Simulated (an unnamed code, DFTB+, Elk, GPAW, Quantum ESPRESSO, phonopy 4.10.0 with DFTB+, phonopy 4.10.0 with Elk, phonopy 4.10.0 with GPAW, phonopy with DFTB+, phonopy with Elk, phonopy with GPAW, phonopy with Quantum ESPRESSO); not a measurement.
# BiB (F-43m): modes at Γ in several programs, part 2 of 2

Aim: the zone-centre modes of BiB (F-43m) from the forces on displaced atoms, in more than one program.

Quantum ESPRESSO 7.5; DFT LDA, scalar-relativistic, plane waves, JTH PAW pseudopotentials (first level; the others are named where they enter).

So far, highest optical zone-centre mode (no LO-TO term) (cm⁻¹): step 5 (force constants by phonopy, Quantum ESPRESSO LDA (own cell)) 539.

The structure was built from a prototype and need not be the compound's stable phase.

**8. Force constants by phonopy, GPAW LDA (own cell)**

Level of this step: DFT LDA, scalar-relativistic, plane waves, GPAW PAW setups (phonopy 4.10.0 with GPAW).

Input file phonons.py:

```python
import numpy as np
import phonopy

ph = phonopy.load('phonopy_disp.yaml', produce_fc=False, is_nac=False)
f = np.load('forces.npy')
ph.forces = f - f.mean(axis=1, keepdims=True)
ph.produce_force_constants()
ph.symmetrize_force_constants()
ph.run_qpoints([[0, 0, 0]])
print('THz', np.round(ph.qpoints.frequencies[0], 3))
ph.set_irreps([0, 0, 0], degeneracy_tolerance=0.05)
ph.show_irreps()
```

The run is started by

```bash
$ python phonons.py
```

What it wrote:

```text
THz [-0.    -0.     0.    16.126 16.126 16.126]

-------------------------------
  Irreducible representations
-------------------------------
q-point: [0. 0. 0.]
Point group: -43m
Point group at q-point: -43m

Original rotation matrices:

     1         2         3         4         5         6
 --------  --------  --------  --------  --------  --------
  1  0  0   0  1  0   0  0  1  -1 -1 -1  -1 -1 -1   1  0  0
  0  1  0   0  0  1  -1 -1 -1   1  0  0   0  0  1  -1 -1 -1
  0  0  1  -1 -1 -1   1  0  0   0  1  0   0  1  0   0  0  1

     7         8         9        10        11        12
 --------  --------  --------  --------  --------  --------
  0  1  0   0  0  1  -1 -1 -1   1  0  0   0  1  0   0  0  1
  1  0  0   0  1  0   1  0  0   0  1  0   0  0  1  -1 -1 -1
 -1 -1 -1   1  0  0   0  0  1  -1 -1 -1   1  0  0   0  1  0

    13        14        15        16        17        18
 --------  --------  --------  --------  --------  --------
  1  0  0   0  1  0   0  0  1  -1 -1 -1   0  1  0   0  0  1
 -1 -1 -1   1  0  0   0  1  0   0  0  1  -1 -1 -1   1  0  0
  0  1  0   0  0  1  -1 -1 -1   1  0  0   0  0  1  -1 -1 -1

    19        20        21        22        23        24
 --------  --------  --------  --------  --------  --------
 -1 -1 -1   1  0  0   0  0  1  -1 -1 -1   1  0  0   0  1  0
  0  1  0   0  0  1   1  0  0   0  1  0   0  0  1  -1 -1 -1
  1  0  0   0  1  0   0  1  0   0  0  1  -1 -1 -1   1  0  0

Transformation matrix:

 0.000  0.500  0.500
-0.500 -0.500 -0.000
 0.500  0.000  0.500

Rotation matrices after transformation matrix:

     E        S4        C2        S4        C2        sgd
 --------  --------  --------  --------  --------  --------
  1  0  0   0  1  0  -1  0  0   0 -1  0   1  0  0   0  1  0
  0  1  0  -1  0  0   0 -1  0   1  0  0   0 -1  0   1  0  0
  0  0  1   0  0 -1   0  0  1   0  0 -1   0  0 -1   0  0  1

    C2        sgd       C3        sgd       C3        S4
 --------  --------  --------  --------  --------  --------
 -1  0  0   0 -1  0   0  0  1   0  0 -1   0  0  1   0  0 -1
  0  1  0  -1  0  0   1  0  0   0  1  0  -1  0  0   0 -1  0
  0  0 -1   0  0  1   0  1  0  -1  0  0   0 -1  0   1  0  0

    C3        sgd       C3        S4        C3        S4
 --------  --------  --------  --------  --------  --------
  0  0 -1   0  0  1   0  0 -1   0  0  1   0  1  0  -1  0  0
  1  0  0   0  1  0  -1  0  0   0 -1  0   0  0  1   0  0 -1
  0 -1  0   1  0  0   0  1  0  -1  0  0   1  0  0   0  1  0

    C3        sgd       C3        sgd       C3        S4
 --------  --------  --------  --------  --------  --------
  0 -1  0   1  0  0   0 -1  0   1  0  0   0  1  0  -1  0  0
  0  0  1   0  0 -1   0  0 -1   0  0  1   0  0 -1   0  0  1
 -1  0  0   0 -1  0   1  0  0   0  1  0  -1  0  0   0 -1  0

Character table:

  1 (  -0.000): T2
    ( 3,   0.0) ( 1, 180.0) ( 1, 180.0) ( 1, 180.0) ( 1, 180.0) ( 1,   0.0)
    ( 1, 180.0) ( 1,   0.0) ( 0,   0.0) ( 1,   0.0) ( 0,   0.0) ( 1, 180.0)
    ( 0,   0.0) ( 1,   0.0) ( 0,   0.0) ( 1, 180.0) ( 0,   0.0) ( 1, 180.0)
    ( 0,   0.0) ( 1,   0.0) ( 0,   0.0) ( 1,   0.0) ( 0,   0.0) ( 1, 180.0)

  4 (  16.126): T2
    ( 3,   0.0) ( 1, 180.0) ( 1, 180.0) ( 1, 180.0) ( 1, 180.0) ( 1,   0.0)
    ( 1, 180.0) ( 1,   0.0) ( 0,   0.0) ( 1,   0.0) ( 0,   0.0) ( 1, 180.0)
    ( 0,   0.0) ( 1,   0.0) ( 0,   0.0) ( 1, 180.0) ( 0,   0.0) ( 1, 180.0)
    ( 0,   0.0) ( 1,   0.0) ( 0,   0.0) ( 1,   0.0) ( 0,   0.0) ( 1, 180.0)
```

Worked out from the results:

```yaml
highest_optical_zone_centre_mode_no_lo_to_term: 537.9 cm⁻¹
lowest_optical_zone_centre_mode: 537.9 cm⁻¹
```

No LO-TO term; unit eigenvectors of the mass-weighted matrix. Modes at Γ, with each element's share of the kinetic energy:

| mode | frequency (cm⁻¹) | symmetry | B % | Bi % |
| --- | --- | --- | --- | --- |
| 1 | 0.0 | T2 | 5 | 95 |
| 2 | 0.0 | T2 | 5 | 95 |
| 3 | 0.0 | T2 | 5 | 95 |
| 4 | 537.9 | T2 | 95 | 5 |
| 5 | 537.9 | T2 | 95 | 5 |
| 6 | 537.9 | T2 | 95 | 5 |

The highest optical mode goes from 538.7 cm⁻¹ in the first level to 537.9 cm⁻¹, in a cell 0.3 % smaller.

**9. Side by side: Quantum ESPRESSO LDA JTH PAW 40 (own cell) and GPAW LDA 650 (own cell)**

Modes are matched by rank at each shared wavevector, so modes of unlike symmetry can be paired where their order differs.

Worked out from the results:

* root-mean-square difference: 0.75 cm⁻¹
* largest difference: 0.75 cm⁻¹

Mode numbers are those of the first run; the acoustic modes at Γ are left out. Frequencies side by side, by row:

| q (reciprocal lattice) | mode | Quantum ESPRESSO LDA JTH PAW 40 (own cell) (cm⁻¹) | GPAW LDA 650 (own cell) (cm⁻¹) |
| --- | --- | --- | --- |
| 0 0 0 | 4 | 538.7 | 537.9 |
| 0 0 0 | 5 | 538.7 | 537.9 |
| 0 0 0 | 6 | 538.7 | 537.9 |

The largest difference on the solved modes is 0.75 cm⁻¹, 0.14 % of the first level's highest frequency.

**10. Forces on displaced atoms, Elk LDA**

An all-electron basis needs no pseudopotential; its forces carry a basis error. Each shift is made both ways, which removes forces left at rest.

This step: DFT LDA, all-electron LAPW, scalar-relativistic valence (Elk 11.2.3 (patched)).

Input file forces.py:

```python
import os
import numpy as np
from ase.io import read, write
from ase.calculators.elk import ELK, ElkProfile
from glob import glob

def calculator(label):
    return ELK(profile=ElkProfile(command='elk', sppath=os.path.abspath('species') + '/'), directory=label, tasks=[0], xctype=3, ngridk=np.array((14, 14, 14)),
               rgkmax=7.5, gmaxvr=14.0, lmaxo=8, lmaxapw=10, stype=3, swidth=0.00367, epspot=1e-8, epsengy=1e-6, maxscl=200, mixtype=3, nempty=6)

forces = []
for name in sorted(glob('POSCAR-*')):
    atoms = read(name, format='vasp')
    atoms.calc = calculator(name.replace('POSCAR', 'disp'))
    forces.append(atoms.get_forces())
    print(name, 'energy', round(atoms.get_potential_energy(), 6), 'eV  largest force', round(float(abs(forces[-1]).max()), 5), 'eV/A', flush=True)
np.save('forces.npy', np.array(forces))
```

Input file POSCAR:

```
B  Bi
 1.0000000000000000
     0.0000000000000000    2.7008420000000002    2.7008420000000002
     2.7008420000000002    0.0000000000000000    2.7008420000000002
     2.7008420000000002    2.7008420000000002    0.0000000000000000
 B   Bi 
   1   1
Direct
  0.0000000000000000  0.0000000000000000 -0.0000000000000000
  0.2500000000000000  0.2500000000000000  0.2500000000000000
```

Input file displace.py:

```python
import phonopy
from phonopy.interface.calculator import read_crystal_structure, write_supercells_with_displacements

cell, info = read_crystal_structure('POSCAR', interface_mode='vasp')
ph = phonopy.Phonopy(cell, supercell_matrix=[1, 1, 1], primitive_matrix='P')
ph.generate_displacements(distance=0.03, is_plusminus=True)
write_supercells_with_displacements('vasp', ph.supercell, ph.supercells_with_displacements)
ph.save('phonopy_disp.yaml')
print(len(ph.supercells_with_displacements), 'displaced supercells of', len(ph.supercell), 'atoms')
```

The run is started by

```bash
$ python displace.py
$ OMP_NUM_THREADS=2 python forces.py
```

What it wrote:

```text
POSCAR-001 energy -587619.447754 eV  largest force 0.23726 eV/A
POSCAR-002 energy -587619.44776 eV  largest force 0.2429 eV/A
POSCAR-003 energy -587619.44776 eV  largest force 0.2429 eV/A
POSCAR-004 energy -587619.447754 eV  largest force 0.23726 eV/A
```

Numbers from this step:

| Item | Value |
| --- | --- |
| net force left over, by displaced cell | 0, 0, 0, 0 eV/Å |

The largest force component is 0.24 eV/Å.

**11. From forces to phonons, Elk LDA**

phonons.py is that of step 8.

The run is started by

```bash
$ python phonons.py
```

What it wrote:

```text
THz [-0.    -0.     0.    16.404 16.404 16.404]

-------------------------------
  Irreducible representations
-------------------------------
q-point: [0. 0. 0.]
Point group: -43m
Point group at q-point: -43m

Original rotation matrices:

     1         2         3         4         5         6
 --------  --------  --------  --------  --------  --------
  1  0  0   0  1  0   0  0  1  -1 -1 -1  -1 -1 -1   1  0  0
  0  1  0   0  0  1  -1 -1 -1   1  0  0   0  0  1  -1 -1 -1
  0  0  1  -1 -1 -1   1  0  0   0  1  0   0  1  0   0  0  1

     7         8         9        10        11        12
 --------  --------  --------  --------  --------  --------
[...]
13        14        15        16        17        18
 --------  --------  --------  --------  --------  --------
[...]
19        20        21        22        23        24
[...]
Transformation matrix:

 0.000  0.500  0.500
-0.500 -0.500  0.000
 0.500  0.000  0.500

Rotation matrices after transformation matrix:

     E        S4        C2        S4        C2        sgd
[...]
C2        sgd       C3        sgd       C3        S4
[...]
C3        sgd       C3        S4        C3        S4
 --------  --------  --------  --------  --------  --------
[...]
C3        sgd       C3        sgd       C3        S4
 --------  --------  --------  --------  --------  --------
[...]
0  0  1   0  0 -1   0  0 -1   0  0  1   0  0 -1   0  0  1
 -1  0  0   0 -1  0   1  0  0   0  1  0  -1  0  0   0 -1  0

Character table:

  1 (  -0.000): T2
    ( 3,   0.0) ( 1, 180.0) ( 1, 180.0) ( 1, 180.0) ( 1, 180.0) ( 1,   0.0)
    ( 1, 180.0) ( 1,   0.0) ( 0,   0.0) ( 1,   0.0) ( 0,   0.0) ( 1, 180.0)
    ( 0,   0.0) ( 1,   0.0) ( 0,   0.0) ( 1, 180.0) ( 0,   0.0) ( 1, 180.0)
[...]
4 (  16.404): T2
[...]
( 0,   0.0) ( 1,   0.0) ( 0,   0.0) ( 1, 180.0) ( 0,   0.0) ( 1, 180.0)
    ( 0,   0.0) ( 1,   0.0) ( 0,   0.0) ( 1,   0.0) ( 0,   0.0) ( 1, 180.0)
```

Worked out from the results:

* highest optical zone-centre mode (no LO-TO term): 547.2 cm⁻¹
* lowest optical zone-centre mode: 547.2 cm⁻¹

No LO-TO term; unit eigenvectors of the mass-weighted matrix. The modes at Γ (shares of kinetic energy by element, %):

| mode | frequency (cm⁻¹) | symmetry | B % | Bi % |
| --- | --- | --- | --- | --- |
| 1 | 0.0 | T2 | 5 | 95 |
| 2 | 0.0 | T2 | 5 | 95 |
| 3 | 0.0 | T2 | 5 | 95 |
| 4 | 547.2 | T2 | 95 | 5 |
| 5 | 547.2 | T2 | 95 | 5 |
| 6 | 547.2 | T2 | 95 | 5 |

The highest optical mode goes from 539 cm⁻¹ in the first level to 547 cm⁻¹ in the same cell.

**12. Side by side: Quantum ESPRESSO LDA JTH PAW 40 (own cell) and Elk LDA**

Worked out from the results:

* root-mean-square difference: 8.51 cm⁻¹
* largest difference: 8.51 cm⁻¹

Optical modes, paired by symmetry label. Frequencies side by side, by row:

| q (reciprocal lattice) | mode | Quantum ESPRESSO LDA JTH PAW 40 (own cell) (cm⁻¹) | Elk LDA (cm⁻¹) |
| --- | --- | --- | --- |
| 0 0 0 | 4 | 538.7 | 547.2 |
| 0 0 0 | 5 | 538.7 | 547.2 |
| 0 0 0 | 6 | 538.7 | 547.2 |

The largest difference on the solved modes is 8.5 cm⁻¹, 1.6 % of the first level's highest frequency, on a mode that goes from 539 to 547 cm⁻¹.

**13. Displaced cells, DFTB+ GFN1-xTB**

Extended tight binding keeps a minimal basis and fitted matrix elements, to save cost against DFT; its parameters were fitted to molecules.

This step: GFN1-xTB tight binding, periodic (DFTB+ 25.1).

Input file forces.py:

```python
import os
import numpy as np
from ase.io import read, write
from ase.calculators.dftb import Dftb
from glob import glob

def calculator(label):
    return Dftb(label=label, directory=label, kpts={'size': (10, 10, 10), 'gamma': True}, Hamiltonian_='xTB', Hamiltonian_Method='GFN1-xTB',
                Hamiltonian_SCCTolerance=1e-8, Hamiltonian_MaxSCCIterations=200, Hamiltonian_Filling='Fermi { Temperature [K] = 1160 }',
                Hamiltonian_Mixer='Broyden { MixingParameter = 0.2 }')

forces = []
for name in sorted(glob('POSCAR-*')):
    atoms = read(name, format='vasp')
    atoms.calc = calculator(name.replace('POSCAR', 'disp'))
    forces.append(atoms.get_forces())
    print(name, 'energy', round(atoms.get_potential_energy(), 6), 'eV  largest force', round(float(abs(forces[-1]).max()), 5), 'eV/A', flush=True)
np.save('forces.npy', np.array(forces))
```

POSCAR is that of step 10.

Changes to displace.py since step 10:

```diff
@@ -5,3 +5,3 @@
 ph = phonopy.Phonopy(cell, supercell_matrix=[1, 1, 1], primitive_matrix='P')
-ph.generate_displacements(distance=0.03, is_plusminus=True)
+ph.generate_displacements(distance=0.01)
 write_supercells_with_displacements('vasp', ph.supercell, ph.supercells_with_displacements)
```

The run is started by

```bash
$ python displace.py
$ OMP_NUM_THREADS=2 python forces.py
```

What it wrote:

```text
POSCAR-001 energy -99.770527 eV  largest force 0.10053 eV/A
POSCAR-002 energy -99.770527 eV  largest force 0.10053 eV/A
```

Numbers from this step:

- net force left over, by displaced cell: 0, 0 eV/Å

The largest force component is 0.10 eV/Å.

**14. From forces to phonons, DFTB+ GFN1-xTB**

phonons.py is that of step 11.

The run is started by

```bash
$ python phonons.py
```

What it wrote:

```text
THz [-0.    -0.     0.    18.385 18.385 18.385]

-------------------------------
  Irreducible representations
-------------------------------
q-point: [0. 0. 0.]
Point group: -43m
Point group at q-point: -43m

Original rotation matrices:

     1         2         3         4         5         6
 --------  --------  --------  --------  --------  --------
  1  0  0   0  1  0   0  0  1  -1 -1 -1  -1 -1 -1   1  0  0
  0  1  0   0  0  1  -1 -1 -1   1  0  0   0  0  1  -1 -1 -1
  0  0  1  -1 -1 -1   1  0  0   0  1  0   0  1  0   0  0  1

     7         8         9        10        11        12
 --------  --------  --------  --------  --------  --------
[...]
13        14        15        16        17        18
 --------  --------  --------  --------  --------  --------
[...]
19        20        21        22        23        24
[...]
Transformation matrix:

 0.000  0.500  0.500
-0.500 -0.500  0.000
 0.500  0.000  0.500

Rotation matrices after transformation matrix:

     E        S4        C2        S4        C2        sgd
[...]
C2        sgd       C3        sgd       C3        S4
[...]
C3        sgd       C3        S4        C3        S4
 --------  --------  --------  --------  --------  --------
[...]
C3        sgd       C3        sgd       C3        S4
 --------  --------  --------  --------  --------  --------
[...]
0  0  1   0  0 -1   0  0 -1   0  0  1   0  0 -1   0  0  1
 -1  0  0   0 -1  0   1  0  0   0  1  0  -1  0  0   0 -1  0

Character table:

  1 (   0.000): T2
    ( 3,   0.0) ( 1, 180.0) ( 1, 180.0) ( 1, 180.0) ( 1, 180.0) ( 1,   0.0)
    ( 1, 180.0) ( 1,   0.0) ( 0,   0.0) ( 1,   0.0) ( 0,   0.0) ( 1, 180.0)
    ( 0,   0.0) ( 1,   0.0) ( 0,   0.0) ( 1, 180.0) ( 0,   0.0) ( 1, 180.0)
[...]
4 (  18.385): T2
[...]
( 0,   0.0) ( 1,   0.0) ( 0,   0.0) ( 1, 180.0) ( 0,   0.0) ( 1, 180.0)
    ( 0,   0.0) ( 1,   0.0) ( 0,   0.0) ( 1,   0.0) ( 0,   0.0) ( 1, 180.0)
```

Worked out from the results:

```
highest optical zone-centre mode (no LO-TO term) : 613.3 cm⁻¹
lowest optical zone-centre mode                  : 613.3 cm⁻¹
```

No LO-TO term; unit eigenvectors of the mass-weighted matrix. The modes at Γ (shares of kinetic energy by element, %):

| mode | frequency (cm⁻¹) | symmetry | B % | Bi % |
| --- | --- | --- | --- | --- |
| 1 | 0.0 | T2 | 5 | 95 |
| 2 | 0.0 | T2 | 5 | 95 |
| 3 | 0.0 | T2 | 5 | 95 |
| 4 | 613.3 | T2 | 95 | 5 |
| 5 | 613.3 | T2 | 95 | 5 |
| 6 | 613.3 | T2 | 95 | 5 |

The highest optical mode goes from 539 cm⁻¹ in the first level to 613 cm⁻¹ in the same cell, which was relaxed with LDA and not with GFN1-xTB.

**15. The two compared: Quantum ESPRESSO LDA JTH PAW 40 (own cell) and DFTB+ GFN1-xTB**

Worked out from the results:

| Quantity | Value |
| --- | --- |
| root-mean-square difference | 74.6 cm⁻¹ |
| largest difference | 74.6 cm⁻¹ |

Optical modes, paired by symmetry label. Frequencies side by side, by row:

| q (reciprocal lattice) | mode | Quantum ESPRESSO LDA JTH PAW 40 (own cell) (cm⁻¹) | DFTB+ GFN1-xTB (cm⁻¹) |
| --- | --- | --- | --- |
| 0 0 0 | 4 | 538.7 | 613.3 |
| 0 0 0 | 5 | 538.7 | 613.3 |
| 0 0 0 | 6 | 538.7 | 613.3 |

The largest difference on the solved modes is 74.6 cm⁻¹, 14 % of the first level's highest frequency, on a mode that goes from 539 to 613 cm⁻¹.

**16. The ladder**

Results are set side by side.

Optical modes at the zone centre, no LO-TO term. Levels:

| level | volume (Å³/atom) | highest (cm⁻¹) | median (cm⁻¹) | lowest optical (cm⁻¹) | imaginary modes |
| --- | --- | --- | --- | --- | --- |
| Quantum ESPRESSO LDA JTH PAW 40 (own cell) | 19.7 | 538.7 | 538.7 | 538.7 | 0 |
| GPAW LDA 650 (own cell) | 19.65 | 537.9 | 537.9 | 537.9 | 0 |
| Elk LDA | 19.7 | 547.2 | 547.2 | 547.2 | 0 |
| DFTB+ GFN1-xTB | 19.7 | 613.3 | 613.3 | 613.3 | 0 |

The highest mode spans 537.9 to 613.3 cm⁻¹ over the rows.

**17. What came out**

| Item | Value |
| --- | --- |
| space group after relaxation | F-43m |
| highest and lowest optical mode, Quantum ESPRESSO LDA JTH PAW 40 (own cell) | 539 and 539 cm⁻¹ |
| highest and lowest optical mode, GPAW LDA 650 (own cell) | 538 and 538 cm⁻¹ |
| highest and lowest optical mode, Elk LDA | 547 and 547 cm⁻¹ |
| highest and lowest optical mode, DFTB+ GFN1-xTB | 613 and 613 cm⁻¹ |
| highest optical zone-centre mode (no LO-TO term) (first level) | 538.7 cm⁻¹ |

In words: With Quantum ESPRESSO LDA the optical modes of BiB at the zone centre lie at 539 cm⁻¹, so it is stable at Γ. In the first level's cell, Elk LDA misses Quantum ESPRESSO LDA JTH PAW 40 by 1.6 %, and DFTB+ GFN1-xTB, the farthest, misses it by 14 % of its highest frequency (root mean square). Each in its own relaxed cell, GPAW LDA 650 misses Quantum ESPRESSO LDA JTH PAW 40 by 0.14 % of its highest frequency (root mean square). Of the further levels GPAW LDA 650 (own cell) and Elk LDA stand closest, 1.7 % apart by the same measure. Elk is the one all-electron program here; Quantum ESPRESSO LDA JTH PAW 40 (own cell) comes nearest to it, within 1.6 %. The levels ran on unlike k meshes (10×10×10, 12×12×12 and 14×14×14), which enters the differences in a metal. Where modes are paired by rank, a crossing of modes can hide larger changes than these shares show. No row of the table has an imaginary mode at the zone centre; other wavevectors were not solved. Fitted and semiempirical models are trusted only near the systems that they were fitted to. These are harmonic frequencies at zero temperature: anharmonic shifts and linewidths and thermal expansion are left out. Spin-orbit coupling is left out, which can matter for the heavy elements here. In a metal the frequencies hang on the k mesh and the smearing, most of all near Kohn anomalies. The unnamed code's run uses PAW files made for PBE under another functional. The structure is a hypothetical one, built on a prototype. The electrons are smeared by 0.0999611 and 0.1 eV in the forces, which acts like an electron temperature; in a metal or semimetal, modes can move by several per cent with it and with the k mesh.

[Host names and launcher messages were left out of these logs when they were recorded.]

[Logs are printed without paths, hosts, clocks, repeated set-up lines and the standing remarks that a program may print on its own settings, such as how far it seeks lower states.]

[Hosts, paths, dates, database ids (printed as entryN), source tags and the programs' standing remarks are cut or masked in the printed files.]
